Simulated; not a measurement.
## 1T-NiSTe bilayer, AB: dipole of the cell against applied field, fitted and tested on a withheld row

System: 1T-NiSTe bilayer, AB, 2 Te, 2 Ni and 2 S in the cell. Cell as run: a = 3.468, b = 3.468, c = 25.940 Å, angles 90.0, 90.0, 120.0°, 6 atoms. From the study “1T-NiSTe bilayer (AB) in a perpendicular field”.

Method: plane-wave DFT, PBE-D3(BJ), built-in PAW; response to a field along the normal, atoms held. The program's warnings: vacuum below Fermi and xc potential rough in thin density. There is no gap over 0.03 eV, with or without the field. The main runs have no spin polarisation; a magnetic state could lie lower and would change these results. Spin-orbit coupling is left out, which matters for the bands of elements this heavy.

Results; the value marked ? is withheld:

```
applied field (V/Å)  dipole of the cell (e·Å)
               -0.3                   -0.2649
               -0.1                         ?
                  0                   -0.0843
                0.1                   -0.0241
                0.5                    0.2176
```

Choose a law, fit it, and give the withheld dipole of the cell (applied field = -0.1 V/Å).

**Law.** In a weak field the induced dipole is proportional to the field, so the points should lie on a straight line whose intercept is the permanent dipole. In symbols, p = c0 + c1 F, with dipole of the cell in e·Å.

**Fit.** Least squares on 4 rows: the means are 0.075 for F and -0.038925 for the value; the sums about the means are Sxx = 0.3275 and Sxy = 0.197537. So c1 = Sxy/Sxx = 0.603168 and c0 = -0.038925 − c1 × 0.075 = -0.084163.

```
applied field (V/Å)  computed       fit  computed − fit
               -0.3   -0.2649  -0.26511         0.00021
                  0   -0.0843  -0.08416        -0.00014
                0.1   -0.0241  -0.02385        -0.00025
                0.5    0.2176   0.21742         0.00018
```

The slope, 0.603 e Å²/V, is the response of the cell; times 14.40 eV Å it is a polarisability volume α of 8.69 Å³. Over the cell's area of 10.42 Å², 4πα/A = 10.5 Å, which in a slab model is d (1 − 1/ε).

**Prediction.** At applied field = -0.1 V/Å the law predicts -0.14448 e·Å. The computed value is -0.1445 e·Å, within one unit of its last digit of the prediction. The row lies between fitted rows, so this is an interpolation. The miss is of the size of the rounding of the printed values.

Wall times in the study that this comes from, which may hold more runs than are used here (PBE-D3(BJ), NiTeS, 6 atoms, k-mesh 18×18×1, cutoff 420 eV), all on 4 threads of Intel Xeon Platinum 8488C (Sapphire Rapids), shared host:

| run | runs | wall time |
| --- | --- | --- |
| SCF, bands and DOS | 2 | 25 to 27 s each |
| SCF and bands | 3 | 17 to 19 s each |

[Logs are printed without paths, hosts, clocks, repeated set-up lines and the standing remarks that a program may print on its own settings, such as how far it seeks lower states.]

[Hosts, paths, dates, database ids (printed as entryN), source tags and the programs' standing remarks are cut or masked in the printed files.]

[Maps of the electrostatic potential energy from the program leave out the sawtooth potential of an applied field or a dipole correction, so their vacuum need not be flat; planar profiles and work functions include it.]
